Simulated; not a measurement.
Related calculations, starting from LaBi (honeycomb monolayer).

The cell holds 2 atoms: 1 La and 1 Bi. Cell: a = 5.405 Å, b = 5.405 Å, c = 23.200 Å, α = 90.0°, β = 90.0°, γ = 120.0°. Vacuum lies along c.

```xyz
2
Lattice="5.4053 0.0000 0.0000 -2.7026 4.6811 0.0000 0.0000 0.0000 23.2000" Properties=species:S:1:pos:R:3
La    0.0000    3.1207   11.5902
Bi    2.7026    1.5604   11.6098
```

The structure was relaxed with PBE. The runs that relaxed it are not among those shown. Spin-orbit coupling is left out unless a run names it. PAW set soft_2, made with PBE.

G0W0 on PBE, 3×3×1 mesh, default PAW files, bands and screening cutoff raised together. Program: an electronic-structure code.

```
               run  1000 / bands  G0W0 gap (eV)
1447 bands, 105 eV        0.6911          2.753
  375 bands, 42 eV         2.667          2.627
  141 bands, 21 eV         7.092          2.551
```

Question: Fit the values against 1000 / bands by a straight line and predict the withheld run, 793 bands, 70 eV (1000 / bands = 1.261). How good is the prediction?

Least squares: the means are x = 3.483 and y = 2.644 eV; Σ(x − x̄)(y − ȳ) = -0.6276 and Σ(x − x̄)² = 21.49, so the slope is -0.02921.

G0W0: 2.746 −0.0292 x eV, with an r.m.s. residual of 0.029 eV. It predicts 2.709 eV; the run gave 2.703 eV, a miss of −0.006 eV, 3 % of the range of the series. The miss is well under the scatter of the fit, which is partly luck.

With all rows in place the slope between neighbours lies between -0.08873 and -0.0172, so the series is no line and its intercept is not to be trusted; the two rows nearest to it give 2.815 eV.

Limits: not at the basis limit; f levels unsure; coarse mesh for a sheet; no spin-orbit coupling.

Measured cost of this study's runs, whether or not they are used above (G0W0, PBE, LaBi, 2 atoms, k-mesh 3×3×1, cutoff 420 eV, contour deformation), all on 4 threads of Arm Neoverse V1, shared host:

| empty bands | screening cutoff | wall time |
| --- | --- | --- |
| 780 | 70 eV | 5 min |
| 362 | 42 eV | 62 s |
| 128 | 21 eV | 13 s |
| 1434 | 105 eV | 14 min |

[Paths, hosts, dates, memory and timing lines, banners, echoed tables and standing remarks are left out of the program output.]

[Logs are printed without paths, hosts, clocks, repeated set-up lines and the standing remarks that a program may print on its own settings, such as how far it seeks lower states.]

[Runs of the session that timed out or met a known fault of the program may be left out.]

[Cells called generated may have been cut or substituted from an entry of the Crystallography Open Database or the Materials Project.]

[Hosts, paths, dates, database ids (printed as entryN), source tags and the programs' standing remarks are cut or masked in the printed files.]
